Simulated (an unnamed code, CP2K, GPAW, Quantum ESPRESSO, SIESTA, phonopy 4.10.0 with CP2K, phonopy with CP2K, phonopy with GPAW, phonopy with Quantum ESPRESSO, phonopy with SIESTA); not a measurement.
# GeBr2 (P-3m1): zone-centre modes from displaced atoms, part 3 of 3

Is this structure of GeBr2 (P-3m1) stable at the zone centre, and do the programs agree?

Quantum ESPRESSO 7.5; DFT LDA, plane waves, GBRV ultrasoft pseudopotentials (first level; the others are named where they enter).

So far, highest optical zone-centre mode (no LO-TO term) (cm⁻¹): step 5 (from forces to phonons, Quantum ESPRESSO LDA (own cell)) 221; step 8 (force constants by phonopy, SIESTA LDA DZP (own cell)) 226; step 12 (force constants by phonopy, GPAW LDA dzp) 231.

### 15. Displaced cells, CP2K GFN1-xTB

Level of this step: GFN1-xTB tight binding, periodic (CP2K).

In this tall cell the chosen directions point almost along c, so the in-plane shifts are only some thousandths of an Å and the in-plane and shear modes carry more noise.

File forces.py:

```python
import os
import numpy as np
from ase.io import read, write
from ase.calculators.cp2k import CP2K
from glob import glob

INP = '''&FORCE_EVAL
 &DFT
  &QS
   METHOD xTB
   EPS_DEFAULT 1E-12
   &XTB
    GFN_TYPE 1
    DO_EWALD T
    CHECK_ATOMIC_CHARGES F
   &END
  &END
  &POISSON
   &EWALD
    EWALD_TYPE SPME
    ALPHA 1.0
    GMAX 75
   &END
  &END
  &KPOINTS
   SCHEME MONKHORST-PACK 9 9 1
   GAMMA_CENTERED T
  &END
  &SCF
   EPS_SCF 1E-6
   SCF_GUESS ATOMIC
   ADDED_MOS 8
   &DIAGONALIZATION
   &END
   &MIXING
    METHOD BROYDEN_MIXING
    ALPHA 0.2
    NBUFFER 10
   &END
   &SMEAR
    METHOD FERMI_DIRAC
    ELECTRONIC_TEMPERATURE 300
   &END
  &END
 &END
&END'''

def calculator(label):
    return CP2K(command='mpirun -n 2 cp2k.psmp -s', label=label, xc=None, basis_set=None, basis_set_file=None, potential_file=None,
                pseudo_potential=None, cutoff=None, max_scf=200, poisson_solver=None, stress_tensor=False, print_level='MEDIUM', inp=INP)

forces = []
for name in sorted(glob('POSCAR-*')):
    atoms = read(name, format='vasp')
    atoms.calc = calculator(name.replace('POSCAR', 'disp'))
    forces.append(atoms.get_forces())
    print(name, 'energy', round(atoms.get_potential_energy(), 6), 'eV  largest force', round(float(abs(forces[-1]).max()), 5), 'eV/A', flush=True)
    atoms.calc.close()
np.save('forces.npy', np.array(forces))
```

File POSCAR:

```
Ge Br
 1.0000000000000000
     3.9070963783870511    0.0000000000000000    0.0000000000000000
    -1.9535481891935256    3.3836447187173637    0.0000000000000000
     0.0000000000000000    0.0000000000000000   20.0000000000000000
 Ge  Br 
   1   2
Direct
  0.0000000000000000  0.0000000000000000  0.5000000000000000
  0.3333333333333333  0.6666666666666666  0.5834114000000000
  0.6666666666666666  0.3333333333333333  0.4165886000000000
```

File displace.py:

```python
import phonopy
from phonopy.interface.calculator import read_crystal_structure, write_supercells_with_displacements

cell, info = read_crystal_structure('POSCAR', interface_mode='vasp')
ph = phonopy.Phonopy(cell, supercell_matrix=[1, 1, 1], primitive_matrix='P')
ph.generate_displacements(distance=0.03)
write_supercells_with_displacements('vasp', ph.supercell, ph.supercells_with_displacements)
ph.save('phonopy_disp.yaml')
print(len(ph.supercells_with_displacements), 'displaced supercells of', len(ph.supercell), 'atoms')
```

The run is started by

```
python displace.py
python forces.py
```

Output:

```text
POSCAR-001 energy -258.551555 eV  largest force 0.15136 eV/A
POSCAR-002 energy -258.551998 eV  largest force 0.11339 eV/A
POSCAR-003 energy -258.551983 eV  largest force 0.11723 eV/A
```

The largest force components lie between 0.11 and 0.15 eV/Å.

### 16. Force constants by phonopy, CP2K GFN1-xTB

File phonons.py:

```python
import numpy as np
import phonopy

ph = phonopy.load('phonopy_disp.yaml', produce_fc=False, is_nac=False)
f = np.load('forces.npy')
ph.forces = f - f.mean(axis=1, keepdims=True)
ph.produce_force_constants()
ph.symmetrize_force_constants()
ph.run_qpoints([[0, 0, 0]])
print('THz', np.round(ph.qpoints.frequencies[0], 3))
ph.set_irreps([0, 0, 0], degeneracy_tolerance=0.05)
ph.show_irreps()
```

The run is started by

```
python phonons.py
```

Output:

```text
THz [-4.272 -4.272 -0.    -0.     0.     3.153  3.153  4.012  5.016]

-------------------------------
  Irreducible representations
-------------------------------
q-point: [0. 0. 0.]
Point group: -3m
Point group at q-point: -3m

Original rotation matrices:

     1         2         3         4         5         6
 --------  --------  --------  --------  --------  --------
  1  0  0  -1  0  0   0 -1  0   0  1  0  -1  1  0   1 -1  0
  0  1  0   0 -1  0   1 -1  0  -1  1  0  -1  0  0   1  0  0
  0  0  1   0  0 -1   0  0  1   0  0 -1   0  0  1   0  0 -1

     7         8         9        10        11        12
 --------  --------  --------  --------  --------  --------
[...]
Transformation matrix:

 1.000  0.000  0.000
 0.000  1.000  0.000
 0.000  0.000  1.000

Rotation matrices after transformation matrix:

     E         i        C3        S6        C3        S6
 --------  --------  --------  --------  --------  --------
[...]
C2'       sgd       C2'       sgd       C2'       sgd
 --------  --------  --------  --------  --------  --------
[...]
1  0  0  -1  0  0   0 -1  0   0  1  0  -1  1  0   1 -1  0
  0  0 -1   0  0  1   0  0 -1   0  0  1   0  0 -1   0  0  1

Character table:

  1 (  -4.272): Eu
    ( 2,   0.0) ( 2, 180.0) ( 1, 180.0) ( 1,   0.0) ( 1, 180.0) ( 1,   0.0)
    ( 0,   0.0) ( 0,   0.0) ( 0,   0.0) ( 0,   0.0) ( 0,   0.0) ( 0,   0.0)

  3 (  -0.000): Not found. Try adjusting tolerance value in IRREPS.
    ( 3,   0.0) ( 3, 180.0) ( 0,   0.0) ( 0,   0.0) ( 0,   0.0) ( 0,   0.0)
[...]
6 (   3.153): Eg
[...]
8 (   4.012): A1g
[...]
9 (   5.016): A2u
    ( 1,   0.0) ( 1, 180.0) ( 1,   0.0) ( 1, 180.0) ( 1,   0.0) ( 1, 180.0)
    ( 1, 180.0) ( 1,   0.0) ( 1, 180.0) ( 1,   0.0) ( 1, 180.0) ( 1,   0.0)
```

Numbers from this step:

| Item | Value |
| --- | --- |
| highest optical zone-centre mode (no LO-TO term) | 167.3 cm⁻¹ |
| lowest optical zone-centre mode | -142.5 cm⁻¹ |

No LO-TO term; unit eigenvectors of the mass-weighted matrix. The modes at Γ (shares of kinetic energy by element, %) (negative means imaginary):

```csv
mode,frequency (cm⁻¹),Ge %,Br %
1,-142.5,69,31
2,-142.5,69,31
3,0.0,31,69
4,0.0,31,69
5,0.0,31,69
6,105.2,0,100
7,105.2,0,100
8,133.8,0,100
9,167.3,69,31
```

Displacements in mode 2 (-142.5 cm⁻¹), the largest set to 1:
```
Ge1  1.00  0.00  0.00
Br2 -0.45  0.00  0.00
Br3 -0.45  0.00  0.00
```

Displacements in mode 9 (167.3 cm⁻¹), the largest set to 1:
```
Ge1  0.00  0.00  1.00
Br2  0.00  0.00 -0.45
Br3  0.00  0.00 -0.45
```

The highest optical mode goes from 221 cm⁻¹ in the first level to 167 cm⁻¹ in the same cell, which was relaxed with LDA and not with GFN1-xTB. An imaginary mode of 142i cm⁻¹ appears.

### 17. Side by side: Quantum ESPRESSO LDA GBRV ultrasoft 45 (own cell) and CP2K GFN1-xTB

Modes are paired by rank here, not by symmetry.

Numbers from this step:

```
root-mean-square difference : 131.9 cm⁻¹
largest difference          : 225.3 cm⁻¹
```

Mode numbers are those of the first run; the acoustic modes at Γ are left out. Frequencies side by side, by row:

```csv
q (reciprocal lattice),mode,Quantum ESPRESSO LDA GBRV ultrasoft 45 (own cell) (cm⁻¹),CP2K GFN1-xTB (cm⁻¹)
0 0 0,4,82.77,-142.5
0 0 0,5,82.77,-142.5
0 0 0,6,108.4,105.2
0 0 0,7,108.4,105.2
0 0 0,8,132.8,133.8
0 0 0,9,220.6,167.3
```

The largest difference on the solved modes is 225.3 cm⁻¹, 102 % of the first level's highest frequency, between 83 and 142i cm⁻¹ as paired by rank.

### 18. The ladder

Results are set side by side.

Optical modes at the zone centre, no LO-TO term. Levels:

| level | volume (Å³/atom) | highest (cm⁻¹) | median (cm⁻¹) | lowest optical (cm⁻¹) | imaginary modes |
| --- | --- | --- | --- | --- | --- |
| Quantum ESPRESSO LDA GBRV ultrasoft 45 (own cell) | 88.14 | 220.6 | 108.4 | 82.8 | 0 |
| SIESTA LDA DZP (own cell) | 89.94 | 226 | 108.4 | 95.5 | 0 |
| GPAW LDA dzp | 88.14 | 231 | 101.7 | 70.1 | 0 |
| CP2K GFN1-xTB | 88.14 | 167.3 | 105.2 | -142.5 | 2 |

The highest mode spans 167.3 to 231.0 cm⁻¹ over the rows.

### 19. Outcome

```yaml
space_group_after_relaxation: P-3m1
highest_and_lowest_optical_mode_quantum_espresso_lda_gbrv_ultrasoft_45_own_cell: 221 and 83 cm⁻¹
highest_and_lowest_optical_mode_siesta_lda_dzp_own_cell: 226 and 96 cm⁻¹
highest_and_lowest_optical_mode_gpaw_lda_dzp: 231 and 70 cm⁻¹
highest_and_lowest_optical_mode_cp2k_gfn1_xtb: 167 and -142 cm⁻¹
highest_optical_zone_centre_mode_no_lo_to_term_first_level: 220.6 cm⁻¹
```

With Quantum ESPRESSO LDA the optical modes of GeBr2 at the zone centre run from 83 to 221 cm⁻¹, so it is stable at Γ. In the first level's cell, GPAW LDA dzp misses Quantum ESPRESSO LDA GBRV ultrasoft 45 by 4.2 %, and CP2K GFN1-xTB, the farthest, misses it by 60 % of its highest frequency (root mean square). Each in its own relaxed cell, SIESTA LDA DZP misses Quantum ESPRESSO LDA GBRV ultrasoft 45 by 3.5 % of its highest frequency (root mean square). Of the further levels SIESTA LDA DZP (own cell) and GPAW LDA dzp stand closest, 6.9 % apart by the same measure. Imaginary modes count as negative numbers here; near zero a small change of the force constants moves a frequency far, so these shares overstate differences in soft modes and another measure could rank the levels otherwise. Where modes are paired by rank, a crossing of modes can hide larger changes than these shares show. Only CP2K GFN1-xTB has imaginary modes at the zone centre. Fitted and semiempirical models are trusted only near the systems that they were fitted to. These are harmonic frequencies at zero temperature: anharmonic shifts and linewidths and thermal expansion are left out. The sheet is repeated along c with vacuum between and no cut of the Coulomb interaction. The sheet was typed on a prototype.

[Host names and launcher messages were left out of these logs when they were recorded.]

[Logs are printed without paths, hosts, clocks, repeated set-up lines and the standing remarks that a program may print on its own settings, such as how far it seeks lower states.]

[Hosts, paths, dates, database ids (printed as entryN), source tags and the programs' standing remarks are cut or masked in the printed files.]
